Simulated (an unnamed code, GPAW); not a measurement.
# Geometry or basis: what sets the conductance of a Na chain with a Ti atom on top of one atom

Wanted: T(E) of a Na chain with a Ti atom on top of one atom at a relaxed geometry in two programs, beside the unrelaxed structure.

Method: unnamed-code plane waves; relaxation of the junction with the lead ends held; PAW set soft_1, in the first sound run; inputs show where later runs differ, in GPAW 26.7.0 and the unnamed code.

**1. Set-up**

The cell holds 16 atoms: 15 Na and 1 Ti. Its edges and angles: a = 9.000 Å, b = 9.000 Å, c = 49.500 Å, α = 90.0°, β = 90.0°, γ = 90.0°. Regions: left lead, 7 atoms (7 Na); channel, 2 atoms (1 Na and 1 Ti); right lead, 7 atoms (7 Na). Vacuum lies along a and b. The structure is stacked along c, and the current runs across the ab planes.

**2. Relaxation**

Transmission follows bond lengths closely, so the atoms between the held lead ends are relaxed first, from a slightly shaken start that lets symmetry break.

Contents of input.yaml:

```yaml
crystal:
  lattice:
    - [9.0, 0.0, 0.0]
    - [0.0, 9.0, 0.0]
    - [0.0, 0.0, 49.5]
  atoms:
    - { symbol: Na, position: [0.5, 0.5, 0.0333333333] }
    - { symbol: Na, position: [0.5, 0.5, 0.1] }
    - { symbol: Na, position: [0.5, 0.5, 0.1666666667] }
    - { symbol: Na, position: [0.5, 0.5, 0.2333333333] }
    - { symbol: Na, position: [0.5, 0.5, 0.3] }
    - { symbol: Na, position: [0.4980175877, 0.5021026116, 0.3672965783] }
    - { symbol: Na, position: [0.5034364058, 0.506059487, 0.4330998852] }
    - { symbol: Na, position: [0.501813924, 0.4987792611, 0.4991364554] }
    - { symbol: Ti, position: [0.7915538029, 0.5004538745, 0.4994453486] }
    - { symbol: Na, position: [0.4993617633, 0.5037341669, 0.567012395] }
    - { symbol: Na, position: [0.5019078122, 0.5011504081, 0.6332271056] }
    - { symbol: Na, position: [0.5, 0.5, 0.7] }
    - { symbol: Na, position: [0.5, 0.5, 0.7666666667] }
    - { symbol: Na, position: [0.5, 0.5, 0.8333333333] }
    - { symbol: Na, position: [0.5, 0.5, 0.9] }
    - { symbol: Na, position: [0.5, 0.5, 0.9666666667] }
kpoints:
  mp_grid: { grid: [1, 1, 2] }
hamiltonian:
  xc: pbe
  pseudopotentials: { kind: paw, paw: { folder: soft_1 } }
scf:
  occupations: { method: fermi_dirac, width: 0.1 }
relax:
  f_tol: 0.03
  max_steps: 80
  constraints: [{ sites: [0, 1, 2, 3, 4, 11, 12, 13, 14, 15] }]
```

Launch:

```sh
> dft run input.yaml --threads 4 --pin off --max-ram 8192MiB --backend cpu --events-out ev --progress --plain --runs-dir out
```

Numbers of over 12 decimals in the logs are rounded to 6 here.

The program printed:

```text
Engine: dft, x86_64-unknown-linux-gnu
Pseudopotentials: kind: paw
Pseudopotential: Na, paw, valence charge 9, recommended cutoff 420 eV (normal), soft_1/Na.paw
Pseudopotential: Ti, paw, valence charge 12, recommended cutoff 420 eV (normal), soft_1/Ti.paw
Functional definition: PBE
  parameter kappa = 0.804
  parameter beta = 0.066725
  exchange = pbe_x(kappa = kappa, mu = beta*pi^2/3)
  correlation = pbe_c(beta = beta)
Crystal: 16 atoms, lattice volume = 4009.500 Å³
Basis set: ecut = 420 eV, 78353 PW (Γ), exchange–correlation on 128×128×720 points (8 copies of the dense FFT grid, shifted against one another)
Bands: 90, of which v1, the nominal top of the filled ones, is band 74 counted from 1 (73 counted from 0)
Symmetry: 1 space group operations
Space group: P1 (ITA 1), of the structure as read, at distance tolerance 1.6e-4 Å
k-points: 2
Non-local potential: Na, projectors of the file, l = 0: 3, l = 1: 2, l = 2: 1
Non-local potential: Ti, projectors of the file, l = 0: 3, l = 1: 2, l = 2: 3, l = 3: 1
PAW form: soft (Blöchl's): semilocal exchange-correlation on the pseudo side does not see the compensation charge
PAW one-centre angular grid: Na, 110 points (default); XC on 64 Gauss nodes
PAW one-centre angular grid: Ti, 590 points (default); XC on 64 Gauss nodes
Initial density: superposition of atomic densities (neutral atoms: chi_scale 0, normalization atom)
Initial wavefunctions: pseudopotential atomic-orbital guess
Functional: x = pbe(κ = 0.804, μ = 0.219515), c = pbe(β = 0.066725)
SCF iter   1: F=—  HF=-24789.301035 eV  |F-HF|=—  |Δ(HF+E_count)|=         —  Δρ=5.42e-2  dr2=5.08e2  ethr=3.10e-3  ⟨swp⟩=13.5  Hψ=820  notcnv=0
preconditioner: auto → LDOS  [metal: Δε(μ)=0.082 eV  Ē_g=2.155 eV  σ=0.100 eV  W_gap=0.19  n_scr=260 (ndim 8)  ℏωp=2.6 eV  f_vac=0.622  D(μ)=16.33/eV (n_scr^D=40)  β→1.0]
SCF iter   2: F=—  HF=-24861.300201 eV  |F-HF|=—  |Δ(HF+E_count)|=    7.20e1  Δρ=4.71e-2  dr2=2.94e2  ethr=3.10e-3  ⟨swp⟩=12.0  Hψ=842  notcnv=0  defer=3
SCF iter   3: F=—  HF=-24825.802716 eV  |F-HF|=—  |Δ(HF+E_count)|=    3.55e1  Δρ=3.08e-2  dr2=1.97e2  ethr=3.10e-3  ⟨swp⟩=6.0  Hψ=431  notcnv=0
SCF iter   4: F=—  HF=-24805.515471 eV  |F-HF|=—  |Δ(HF+E_count)|=    2.03e1  Δρ=2.64e-2  dr2=1.43e2  ethr=3.10e-3  ⟨swp⟩=11.5  Hψ=916  notcnv=0  defer=4
SCF iter   5: F=—  HF=-24837.710780 eV  |F-HF|=—  |Δ(HF+E_count)|=    3.22e1  Δρ=3.21e-2  dr2=2.33e2  ethr=3.10e-3  ⟨swp⟩=12.5  Hψ=879  notcnv=0  defer=5
SCF iter   6: F=—  HF=-24815.397766 eV  |F-HF|=—  |Δ(HF+E_count)|=    2.23e1  Δρ=2.80e-2  dr2=1.74e2  ethr=3.10e-3  ⟨swp⟩=7.0  Hψ=396  notcnv=0  defer=3
SCF iter   7: F=—  HF=-24813.698029 eV  |F-HF|=—  |Δ(HF+E_count)|=    1.70e0  Δρ=6.11e-2  dr2=9.40e2  ethr=3.10e-3  ⟨swp⟩=11.0  Hψ=1228  notcnv=0  defer=5  recentre
SCF iter   8: F=—  HF=-24813.130281 eV  |F-HF|=—  |Δ(HF+E_count)|=   5.68e-1  Δρ=6.20e-2  dr2=9.04e2  ethr=3.10e-3  ⟨swp⟩=3.5  Hψ=213  notcnv=0  defer=1
SCF iter   9: F=—  HF=-24800.252320 eV  |F-HF|=—  |Δ(HF+E_count)|=    1.29e1  Δρ=2.44e-2  dr2=1.32e2  ethr=3.10e-3  ⟨swp⟩=10.0  Hψ=672  notcnv=0
SCF iter  10: F=—  HF=-24808.884337 eV  |F-HF|=—  |Δ(HF+E_count)|=    8.63e0  Δρ=6.13e-2  dr2=8.07e2  ethr=3.10e-3  ⟨swp⟩=8.0  Hψ=738  notcnv=0  defer=1  recentre
SCF iter  11: F=—  HF=-24815.424859 eV  |F-HF|=—  |Δ(HF+E_count)|=    6.54e0  Δρ=6.42e-2  dr2=9.11e2  ethr=3.10e-3  ⟨swp⟩=3.5  Hψ=273  notcnv=0
SCF iter  12: F=—  HF=-24795.222661 eV  |F-HF|=—  |Δ(HF+E_count)|=    2.02e1  Δρ=2.32e-2  dr2=1.13e2  ethr=3.10e-3  ⟨swp⟩=7.5  Hψ=645  notcnv=0
SCF iter  13: F=—  HF=-24782.973985 eV  |F-HF|=—  |Δ(HF+E_count)|=    1.22e1  Δρ=1.62e-2  dr2=3.48e1  ethr=3.10e-3  ⟨swp⟩=5.5  Hψ=460  notcnv=0
SCF iter  14: F=—  HF=-24782.629418 eV  |F-HF|=—  |Δ(HF+E_count)|=   3.45e-1  Δρ=1.41e-2  dr2=2.32e1  ethr=3.10e-3  ⟨swp⟩=1.0  Hψ=208  notcnv=0
SCF iter  15: F=—  HF=-24787.403451 eV  |F-HF|=—  |Δ(HF+E_count)|=    4.77e0  Δρ=4.66e-2  dr2=5.02e2  ethr=3.10e-3  ⟨swp⟩=4.0  Hψ=271  notcnv=0  recentre
SCF iter  16: F=—  HF=-24788.445481 eV  |F-HF|=—  |Δ(HF+E_count)|=    1.04e0  Δρ=2.08e-2  dr2=8.54e1  ethr=3.10e-3  ⟨swp⟩=6.0  Hψ=436  notcnv=0  defer=1
SCF iter  17: F=—  HF=-24784.649645 eV  |F-HF|=—  |Δ(HF+E_count)|=    3.80e0  Δρ=1.89e-2  dr2=5.72e1  ethr=3.10e-3  ⟨swp⟩=7.0  Hψ=294  notcnv=0
SCF iter  18: F=—  HF=-24786.872597 eV  |F-HF|=—  |Δ(HF+E_count)|=    2.22e0  Δρ=2.01e-2  dr2=7.55e1  ethr=3.10e-3  ⟨swp⟩=3.5  Hψ=237  notcnv=0
SCF iter  19: F=—  HF=-24785.197879 eV  |F-HF|=—  |Δ(HF+E_count)|=    1.67e0  Δρ=1.91e-2  dr2=6.41e1  ethr=3.10e-3  ⟨swp⟩=5.0  Hψ=448  notcnv=0
SCF iter  20: F=—  HF=-24787.386379 eV  |F-HF|=—  |Δ(HF+E_count)|=    2.19e0  Δρ=2.02e-2  dr2=7.98e1  ethr=3.10e-3  ⟨swp⟩=5.5  Hψ=439  notcnv=0
SCF iter  21: F=—  HF=-24786.797025 eV  |F-HF|=—  |Δ(HF+E_count)|=   5.89e-1  Δρ=1.97e-2  dr2=7.72e1  ethr=3.10e-3  ⟨swp⟩=2.5  Hψ=203  notcnv=0
SCF iter  22: F=—  HF=-24785.628887 eV  |F-HF|=—  |Δ(HF+E_count)|=    1.17e0  Δρ=1.89e-2  dr2=7.16e1  ethr=3.10e-3  ⟨swp⟩=3.5  Hψ=433  notcnv=0
SCF iter  23: F=—  HF=-24785.184275 eV  |F-HF|=—  |Δ(HF+E_count)|=   4.45e-1  Δρ=1.87e-2  dr2=6.67e1  ethr=3.10e-3  ⟨swp⟩=1.0  Hψ=180  notcnv=0
SCF iter  24: F=—  HF=-24783.655445 eV  |F-HF|=—  |Δ(HF+E_count)|=    1.53e0  Δρ=1.74e-2  dr2=5.39e1  ethr=3.10e-3  ⟨swp⟩=4.5  Hψ=321  notcnv=0
SCF iter  25: F=—  HF=-24782.105019 eV  |F-HF|=—  |Δ(HF+E_count)|=    1.55e0  Δρ=6.25e-3  dr2=5.35e0  ethr=3.10e-3  ⟨swp⟩=4.5  Hψ=279  notcnv=0
SCF iter  26: F=—  HF=-24782.740112 eV  |F-HF|=—  |Δ(HF+E_count)|=   6.35e-1  Δρ=2.19e-2  dr2=9.72e1  ethr=3.10e-3  ⟨swp⟩=2.0  Hψ=233  notcnv=0  recentre
SCF iter  27: F=—  HF=-24784.235924 eV  |F-HF|=—  |Δ(HF+E_count)|=    1.50e0  Δρ=1.80e-2  dr2=5.57e1  ethr=3.10e-3  ⟨swp⟩=5.5  Hψ=379  notcnv=0
SCF iter  28: F=—  HF=-24784.453854 eV  |F-HF|=—  |Δ(HF+E_count)|=   2.18e-1  Δρ=1.81e-2  dr2=5.89e1  ethr=3.10e-3  ⟨swp⟩=2.0  Hψ=197  notcnv=0
SCF iter  29: F=—  HF=-24786.000537 eV  |F-HF|=—  |Δ(HF+E_count)|=    1.55e0  Δρ=1.93e-2  dr2=6.99e1  ethr=3.10e-3  ⟨swp⟩=4.5  Hψ=367  notcnv=0
SCF iter  30: F=—  HF=-24787.025594 eV  |F-HF|=—  |Δ(HF+E_count)|=    1.03e0  Δρ=2.01e-2  dr2=7.51e1  ethr=3.10e-3  ⟨swp⟩=3.5  Hψ=328  notcnv=0
SCF iter  31: F=—  HF=-24785.063842 eV  |F-HF|=—  |Δ(HF+E_count)|=    1.96e0  Δρ=1.89e-2  dr2=6.51e1  ethr=3.10e-3  ⟨swp⟩=4.5  Hψ=447  notcnv=0
SCF iter  32: F=—  HF=-24783.924246 eV  |F-HF|=—  |Δ(HF+E_count)|=    1.14e0  Δρ=1.80e-2  dr2=5.84e1  ethr=3.10e-3  ⟨swp⟩=3.5  Hψ=200  notcnv=0
SCF iter  33: F=—  HF=-24784.492458 eV  |F-HF|=—  |Δ(HF+E_count)|=   5.68e-1  Δρ=1.84e-2  dr2=6.12e1  ethr=3.10e-3  ⟨swp⟩=2.0  Hψ=213  notcnv=0
[...]
iter 1 solved again at ethr=1.31e-3 eV; its pass at ethr=3.10e-3 eV (dr2=1.92e0 eV) is discarded
SCF iter   1: F=—  HF=-24782.167077 eV  |F-HF|=—  |Δ(HF+E_count)|=         —  Δρ=3.18e-3  dr2=1.73e0  ethr=1.31e-3  ⟨swp⟩=1.0  Hψ=574  notcnv=0
preconditioner: auto → LDOS  [metal: Δε(μ)=0.112 eV  Ē_g=1.652 eV  σ=0.100 eV  W_gap=0.26  n_scr=260 (ndim 8)  ℏωp=2.6 eV  f_vac=0.648  D(μ)=24.09/eV (n_scr^D=88)  β→1.0]
[...]
SCF iter   5: F=—  HF=-24782.149313 eV  |F-HF|=—  |Δ(HF+E_count)|=   8.95e-4  Δρ=3.48e-4  dr2=4.17e-3  ethr=7.98e-6  ⟨swp⟩=1.0  Hψ=180  notcnv=0
SCF iter   6: F=—  HF=-24782.149275 eV  |F-HF|=—  |Δ(HF+E_count)|=   3.86e-5  Δρ=8.79e-5  dr2=1.34e-3  ethr=2.83e-6  ⟨swp⟩=2.0  Hψ=199  notcnv=0
SCF iter   7: F=—  HF=-24782.149388 eV  |F-HF|=—  |Δ(HF+E_count)|=   1.13e-4  Δρ=4.73e-5  dr2=2.24e-4  ethr=9.11e-7  ⟨swp⟩=2.0  Hψ=182  notcnv=0
SCF iter   8: F=—  HF=-24782.149439 eV  |F-HF|=—  |Δ(HF+E_count)|=   5.10e-5  Δρ=5.01e-5  dr2=6.80e-5  ethr=1.52e-7  ⟨swp⟩=2.0  Hψ=206  notcnv=0
SCF iter   9: F=-24782.149431 eV  HF=-24782.149434 eV  |F-HF|=3.90e-6  |Δ(HF+E_count)|=   4.60e-6  Δρ=1.43e-5  dr2=8.55e-6  ethr=2.87e-8  ⟨swp⟩=5.0  Hψ=548  notcnv=0
SCF 3 converged in 9 iterations: F = -24782.149431 eV  dr2 = 8.55e-6
relax step   3: F+E_penalty+E_count = -24782.14943056 eV  Δ(F+E_penalty+E_count) = -1.609e-1 eV  max|allowed force component| = 4.460e-1 eV/Å  Δτ_max = 0.1940 Å  (9 SCF iters, dr2 threshold 4.22e-5 eV, accepted)
[... from here on, the SCF cycles and remarks between the steps are left out ...]
relax step   4: F+E_penalty+E_count = -24782.28641412 eV  Δ(F+E_penalty+E_count) = -1.370e-1 eV  max|allowed force component| = 3.814e-1 eV/Å  Δτ_max = 0.2000 Å  (8 SCF iters, dr2 threshold 5.87e-5 eV, accepted)
relax step   5: F+E_penalty+E_count = -24782.41386895 eV  Δ(F+E_penalty+E_count) = -1.275e-1 eV  max|allowed force component| = 2.283e-1 eV/Å  Δτ_max = 0.1946 Å  (9 SCF iters, dr2 threshold 4.29e-5 eV, accepted)
relax step   6: F+E_penalty+E_count = -24782.50088862 eV  Δ(F+E_penalty+E_count) = -8.702e-2 eV  max|allowed force component| = 1.944e-1 eV/Å  Δτ_max = 0.2000 Å  (9 SCF iters, dr2 threshold 1.87e-5 eV, accepted)
relax step   7: F+E_penalty+E_count = -24782.53734945 eV  Δ(F+E_penalty+E_count) = -3.646e-2 eV  max|allowed force component| = 5.979e-2 eV/Å  Δτ_max = 0.2000 Å  (10 SCF iters, dr2 threshold 1.35e-5 eV, accepted)
relax step   8: F+E_penalty+E_count = -24782.54103720 eV  Δ(F+E_penalty+E_count) = -3.688e-3 eV  max|allowed force component| = 1.105e-2 eV/Å  Δτ_max = 0.0859 Å  (11 SCF iters, accepted)
relax step   9: F+E_penalty+E_count = -24782.54167252 eV  Δ(F+E_penalty+E_count) = -6.353e-4 eV  max|allowed force component| = 8.677e-3 eV/Å  Δτ_max = 0.0677 Å  (10 SCF iters, accepted)
relax step  10: F+E_penalty+E_count = -24782.54195151 eV  Δ(F+E_penalty+E_count) = -2.790e-4 eV  max|allowed force component| = 6.928e-3 eV/Å  Δτ_max = 0.0477 Å  (9 SCF iters, accepted)
SCF iter   1: F=—  HF=-24782.541428 eV  |F-HF|=—  |Δ(HF+E_count)|=         —  Δρ=6.35e-4  dr2=5.28e-2  ethr=1.70e-4  ⟨swp⟩=5.5  Hψ=316  notcnv=0
preconditioner: auto → LDOS  [metal: Δε(μ)=0.100 eV  Ē_g=1.616 eV  σ=0.100 eV  W_gap=0.24  n_scr=260 (ndim 8)  ℏωp=2.6 eV  f_vac=0.646  D(μ)=23.71/eV (n_scr^D=88)  β→1.0]
SCF iter   2: F=—  HF=-24782.542399 eV  |F-HF|=—  |Δ(HF+E_count)|=   9.71e-4  Δρ=2.66e-4  dr2=3.92e-3  ethr=3.59e-5  ⟨swp⟩=2.0  Hψ=210  notcnv=0
SCF iter   3: F=—  HF=-24782.543563 eV  |F-HF|=—  |Δ(HF+E_count)|=   1.16e-3  Δρ=5.39e-4  dr2=6.04e-3  ethr=2.67e-6  ⟨swp⟩=2.0  Hψ=333  notcnv=0
SCF iter   4: F=—  HF=-24782.542554 eV  |F-HF|=—  |Δ(HF+E_count)|=   1.01e-3  Δρ=1.59e-4  dr2=6.73e-4  ethr=2.67e-6  ⟨swp⟩=2.0  Hψ=329  notcnv=0
SCF iter   5: F=—  HF=-24782.542502 eV  |F-HF|=—  |Δ(HF+E_count)|=   5.17e-5  Δρ=6.58e-5  dr2=3.46e-4  ethr=4.58e-7  ⟨swp⟩=2.0  Hψ=292  notcnv=0
SCF iter   6: F=—  HF=-24782.542496 eV  |F-HF|=—  |Δ(HF+E_count)|=   6.28e-6  Δρ=4.48e-5  dr2=8.42e-5  ethr=2.35e-7  ⟨swp⟩=1.0  Hψ=180  notcnv=0
SCF iter   7: F=—  HF=-24782.542468 eV  |F-HF|=—  |Δ(HF+E_count)|=   2.74e-5  Δρ=1.22e-5  dr2=1.00e-5  ethr=5.73e-8  ⟨swp⟩=2.0  Hψ=190  notcnv=0
SCF iter   8: F=—  HF=-24782.542473 eV  |F-HF|=—  |Δ(HF+E_count)|=   4.38e-6  Δρ=7.41e-6  dr2=2.68e-6  ethr=6.81e-9  ⟨swp⟩=3.0  Hψ=312  notcnv=0
SCF iter   9: F=—  HF=-24782.542472 eV  |F-HF|=—  |Δ(HF+E_count)|=   7.18e-8  Δρ=2.99e-6  dr2=7.77e-7  ethr=1.82e-9  ⟨swp⟩=2.0  Hψ=190  notcnv=0
SCF iter  10: F=-24782.542472 eV  HF=-24782.542472 eV  |F-HF|=1.65e-8  |Δ(HF+E_count)|=   2.81e-8  Δρ=1.09e-6  dr2=7.64e-8  ethr=6.80e-11  ⟨swp⟩=4.0  Hψ=590  notcnv=0
SCF 11 converged in 10 iterations: F = -24782.542472 eV  dr2 = 7.64e-8
relax step  11: F+E_penalty+E_count = -24782.54247250 eV  Δ(F+E_penalty+E_count) = -5.210e-4 eV  max|allowed force component| = 7.691e-3 eV/Å  Δτ_max = 0.1107 Å  (10 SCF iters, accepted)
SCF converged after 10 iterations
Free energy (F): -24782.542472 eV
Harris-Foulkes:  -24782.542472 eV  (|F-HF|=1.65e-8)
Internal energy: -24781.776836 eV  (E = F + TS)
E sigma→0 (E₀):  -24782.159654 eV
Entropy (-TS):   -0.765636 eV (-47.852 meV/atom)
Fermi energy:    -2.200465 eV
--- Per-component energies (eV) ---
  E_band       = -4541.901148
  E_kinetic    = 1968.698409
  E_local      = -37501.421479  (includes V_loc(G=0)·N_el)
  E_nonlocal   = 4235.323990
  E_hartree    = 14622.770414
  E_xc         = -644.302528
  E_vxc        = -823.130783  (∫ρ·V_xc dr)
  E_paw        = -5447.732053  (= ΣΔE_a)
  E_vpaw       = -1666.906296  (= ΣTr[D̂ρ^β])
  E_aug_tail   = 0.000154  (compensation charges beyond the density's cutoff)
  E_ewald      = -2015.113745
  E_smearing   = -0.765636  (= −TS)
  E_closure    = 0.000000  (closes the sum)
  Σ components = -24782.542472   (vs F -24782.542472, Δ=0.00e0)
--- Forces (eV/Å), atoms counted from 1 ---
  atom   1  Na    -0.00000400     0.00000009    -0.00162447
  atom   2  Na    -0.00000549     0.00000055     0.00219869
  atom   3  Na     0.00051992    -0.00001742    -0.00366606
  atom   4  Na    -0.00379340     0.00009195     0.00592574
  atom   5  Na     0.00423731     0.00011377     0.10628296
  atom   6  Na     0.00073084    -0.00015955    -0.00093977
  atom   7  Na    -0.00183681     0.00003829     0.00368253
  atom   8  Na     0.00229546    -0.00007098    -0.00769118
  atom   9  Ti    -0.00412392    -0.00010385    -0.00285622
  atom  10  Na    -0.00276214     0.00007241     0.00234646
  atom  11  Na     0.00378465    -0.00012189     0.00182846
  atom  12  Na     0.00325675     0.00008384    -0.10299239
  atom  13  Na    -0.00256911     0.00008086    -0.00531890
  atom  14  Na     0.00034013    -0.00001519     0.00329921
  atom  15  Na    -0.00000364     0.00000049    -0.00205666
  atom  16  Na    -0.00000210     0.00000012     0.00158246
  max |Σ_I F_I| component: 6.45e-5 eV/Å
--- Relaxed structure (11 steps of the walk, 11 accepted, 0 SCFs on fresh bases) ---
  F+E_penalty+E_count = -24782.54247250 eV   max|allowed force component| = 7.691e-3 eV/Å
  atoms:
    - { symbol: Na, position: [0.5, 0.5, 0.0333333333] }
    - { symbol: Na, position: [0.5, 0.5, 0.1] }
    - { symbol: Na, position: [0.5, 0.5, 0.1666666667] }
    - { symbol: Na, position: [0.5, 0.5, 0.2333333333] }
    - { symbol: Na, position: [0.5, 0.5, 0.300000] }
    - { symbol: Na, position: [0.440749, 0.502046, 0.370184] }
    - { symbol: Na, position: [0.618209, 0.501375, 0.433296] }
    - { symbol: Na, position: [0.373424, 0.501936, 0.494972] }
    - { symbol: Ti, position: [0.727884, 0.501837, 0.498873] }
    - { symbol: Na, position: [0.597689, 0.501302, 0.562579] }
    - { symbol: Na, position: [0.462209, 0.501787, 0.629450] }
    - { symbol: Na, position: [0.5, 0.5, 0.700000] }
    - { symbol: Na, position: [0.5, 0.5, 0.766667] }
    - { symbol: Na, position: [0.5, 0.5, 0.8333333333] }
    - { symbol: Na, position: [0.5, 0.5, 0.900000] }
    - { symbol: Na, position: [0.5, 0.5, 0.966667] }
```

Elapsed: 1.9 min, on 4 threads of Intel Xeon Platinum 8559C (Emerald Rapids), shared host; peak memory 4.1 GiB; 7.1 min of CPU time.

The steps of the relaxation:

| step | energy less that of the first step (eV) | largest force component (eV/Å) |
| --- | --- | --- |
| 1 | 0.0000 | 1.2026 |
| 2 | -0.1890 | 0.8213 |
| 3 | -0.3499 | 0.4460 |
| 4 | -0.4868 | 0.3814 |
| 5 | -0.6143 | 0.2283 |
| 6 | -0.7013 | 0.1944 |
| 7 | -0.7378 | 0.0598 |
| 8 | -0.7415 | 0.0111 |
| 9 | -0.7421 | 0.0087 |
| 10 | -0.7424 | 0.0069 |
| 11 | -0.7429 | 0.0077 |

The atoms that moved most (Å):

| atom | dx | dy | dz | length |
| --- | --- | --- | --- | --- |
| Na8 | -1.156 | 0.028 | -0.206 | 1.174 |
| Na7 | 1.033 | -0.042 | 0.010 | 1.034 |
| Na10 | 0.885 | -0.022 | -0.219 | 0.912 |
| Ti9 | -0.573 | 0.012 | -0.028 | 0.574 |
| Na6 | -0.515 | -0.001 | 0.143 | 0.535 |
| Na11 | -0.357 | 0.006 | -0.187 | 0.403 |

Numbers from this step:

```
free energy         : -24782.5425 eV
smearing term TS    : 0.7656 eV
symmetry operations : 1
```

The relaxation lowered the energy of the cell by 0.743 eV.

(Continued in part 2 of 4.)

[Logs are printed without paths, hosts, clocks, repeated set-up lines and the standing remarks that a program may print on its own settings, such as how far it seeks lower states.]

[Hosts, paths, dates, database ids (printed as entryN), source tags and the programs' standing remarks are cut or masked in the printed files.]
